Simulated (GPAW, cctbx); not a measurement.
# Ti3TlS6: what bonding does to one electron reflection, worked out

Ti3TlS6, P-3m1 (no. 164), a = 3.4396 Å, b = 3.4396 Å, c = 24.1419 Å, α = 90.00°, β = 90.00°, γ = 120.00°.

```csv
atom,mult.,x,y,z
Tl1,1,0,0,1/2
Ti1,2,0,0,0.6720
Ti2,1,0,0,0
S1,2,2/3,1/3,0.9415
S2,2,2/3,1/3,0.2703
S3,2,2/3,1/3,0.6115
```

The cell comes from substitution in a known structure type and wasn't matched to any measured phase.

A DFT run (GPAW, PBE, 450 eV, 6×6×1 k-points (along the axes of the calculation cell), Fermi–Dirac width 0.05 eV) gives the static X-ray structure factor of 003 as 24.092 e for the conventional cell; superposed free atoms give 23.622 e. **Problem.** Find the Fourier component V of the crystal potential and the two-beam extinction distance at 80 kV in both cases.

### 1. Geometry

The cell volume is Ω = 247.36 Å³ and d(003) = 8.0473 Å, so g = 1/d = 0.1243 Å⁻¹.

### 2. The nuclei

Electrons feel nuclei as well as electrons, so the nuclear charges are summed with the same phases.

Phase sums Σ exp(2πi h·x), turned so that the total is real and positive: Tl -1.000, Ti +2.990, S +2.662. Then F_Z = 81 × (-1.000) + 22 × (+2.990) + 16 × (+2.662) = 27.37 e. The electron term has the same sign for this reflection.

### 3. Mott–Bethe

Poisson's equation, term by term, gives V = (e/4πε₀)(F_Z − F)/(πΩg²), with e/4πε₀ = 14.3996 V Å.

The prefactor is 14.3996 × 8.0473²/(π × 247.36) = 1.20000 V per electron. Free atoms: (27.37 − 23.622) × 1.20000 = 4.502 V. Crystal: (27.37 − 24.092) × 1.20000 = 3.938 V. F changes by +1.99 % and V by -12.5 %: the same 0.47 e is measured against F_Z − F = 3.8 e in place of F = 23.6 e.

### 4. Extinction distance

In the two-beam case ξ = 1/(λU) with U = 2γm₀eV/h², that is ξ = 150.41 V Å²/(γλV).

At 80 kV, λ = 0.04176 Å and γ = 1.1566. Free atoms: ξ = 692 Å. Crystal: ξ = 791 Å. The thickness fringes go as sin²(πt/ξ), so the two patterns slip by a quarter of a period when t|1/ξ₁ − 1/ξ₀| = 1/4, at t ≈ 138 nm. Thermal motion, absorption and many-beam coupling, left out here, change a real pattern.

### 5. Answer

V(003) is 3.94 V against 4.50 V, and ξ is 791 against 692 Å. Limits: static atoms, two beams; no Hubbard U on Ti.

What the underlying runs cost (Ti3TlS6), on shared hosts:

| program | run | level | atoms | k-mesh | cutoff | hardware | wall time |
| --- | --- | --- | --- | --- | --- | --- | --- |
| GPAW | relaxation | PBE | 10 | 5×5×1 | 570 eV | 4 MPI ranks of Intel Xeon Platinum 8375C at 2.90GHz (Ice Lake) | 7.4 min |
| GPAW | SCF and density | PBE | 10 | 6×6×1 | 450 eV | 4 MPI ranks of Intel Xeon Platinum 8375C at 2.90GHz (Ice Lake) | 29 s |
| cctbx | structure factors | – | – | – | – | 1 thread of Intel Xeon Platinum 8375C at 2.90GHz (Ice Lake) | 0.37 s |

Each time is that of one step. Some steps read the files of earlier runs, which need not all be listed here.

[Outputs are excerpts: Python notices, other lines and further rows are left out; steps that failed or that the build refused (PBEsol, TPSS) are not shown.]

[Logs are printed without paths, hosts, clocks, repeated set-up lines and the standing remarks that a program may print on its own settings, such as how far it seeks lower states.]
